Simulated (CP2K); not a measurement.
Consider vinylcyclopropane at its PBE geometry (Å).

```xyz
13

C     1.7407    0.9577    0.1944
C     1.2470   -0.2435   -0.1336
C    -0.1535   -0.5541   -0.5129
C    -1.2065   -0.7937    0.5653
C    -1.2857    0.4247   -0.3244
H     1.1260    1.8586    0.1858
H     2.7848    1.0770    0.4814
H     1.9222   -1.1049   -0.1230
H    -0.2408   -1.2202   -1.3745
H    -0.8936   -0.6444    1.5974
H    -1.9212   -1.6012    0.4116
H    -1.0593    1.3907    0.1219
H    -2.0602    0.4533   -1.0894
```

Method: CP2K XAS_TDP, all-electron GAPW, PBEh(45%), aug-cc-pVDZ, TDA, GW2X-corrected core level, no relativity.

Question: Predict the bright core excitations at the C K edge.

Leading lines: C1 287.12 eV, C2 287.17 eV, C3 291.31 eV and C4 289.68 eV. The leading line of an atom is its first one with 35 % of the strongest within 2.5 eV of its lowest line over the strength cut. Core ionisation energies at this level: C2 292.02, C3 291.84, C1 291.75 and C4 291.72 eV.

The first six lines of each atom computed with a strength over 0.0015:

| atom | energy (eV) | states | strength, one atom | above the computed threshold |
| --- | --- | --- | --- | --- |
| C1 (bonded to C and 2 H) | 287.12 | 1 | 0.0481 |  |
|  | 290.00 | 1 | 0.0052 |  |
|  | 290.40 | 1 | 0.0129 |  |
|  | 290.97 | 1 | 0.0024 |  |
|  | 291.05 | 1 | 0.0024 |  |
|  | 291.56 | 1 | 0.0031 |  |
| C2 (bonded to 2 C and H) | 287.17 | 1 | 0.0534 |  |
|  | 290.21 | 1 | 0.0113 |  |
|  | 292.46 | 1 | 0.0031 | yes |
|  | 292.87 | 1 | 0.0023 | yes |
|  | 292.89 | 1 | 0.0061 | yes |
|  | 293.34 | 1 | 0.0059 | yes |
| C3 (bonded to 3 C and H) | 289.53 | 1 | 0.0032 |  |
|  | 289.95 | 1 | 0.0107 |  |
|  | 290.77 | 1 | 0.0015 |  |
|  | 290.91 | 1 | 0.0025 |  |
|  | 291.06 | 1 | 0.0024 |  |
|  | 291.31 | 1 | 0.0332 |  |
| C4 (bonded to 2 C and 2 H) | 289.68 | 1 | 0.0198 |  |
|  | 289.88 | 1 | 0.0126 |  |
|  | 290.27 | 1 | 0.0122 |  |
|  | 290.90 | 1 | 0.0031 |  |
|  | 291.51 | 1 | 0.0038 |  |
|  | 291.61 | 1 | 0.0027 |  |

Lines are vertical, at one geometry, with no vibrational structure. GW2X ionisation energies and lines can be off by 1 to 2 eV either way, and a good line position may hide errors that cancel. Atoms with the same bonds but other surroundings in this conformer are left out. These values hold no scalar relativity, about 0.1 eV for C 1s. Rydberg lines, and the discretised continuum above threshold, depend on the basis and the box.

The run (CP2K, core-level spectrum, PBEh(45%), all-electron, C5H8, 13 atoms, basis aug-cc-pVDZ) took 36 s on 2 threads of Arm Neoverse V2, shared host.

[Banner, clock and machine lines of the logs are left out without a mark of their own.]

[Logs are printed without paths, hosts, clocks, repeated set-up lines and the standing remarks that a program may print on its own settings, such as how far it seeks lower states.]

[Hosts, paths, dates, database ids (printed as entryN), source tags and the programs' standing remarks are cut or masked in the printed files.]
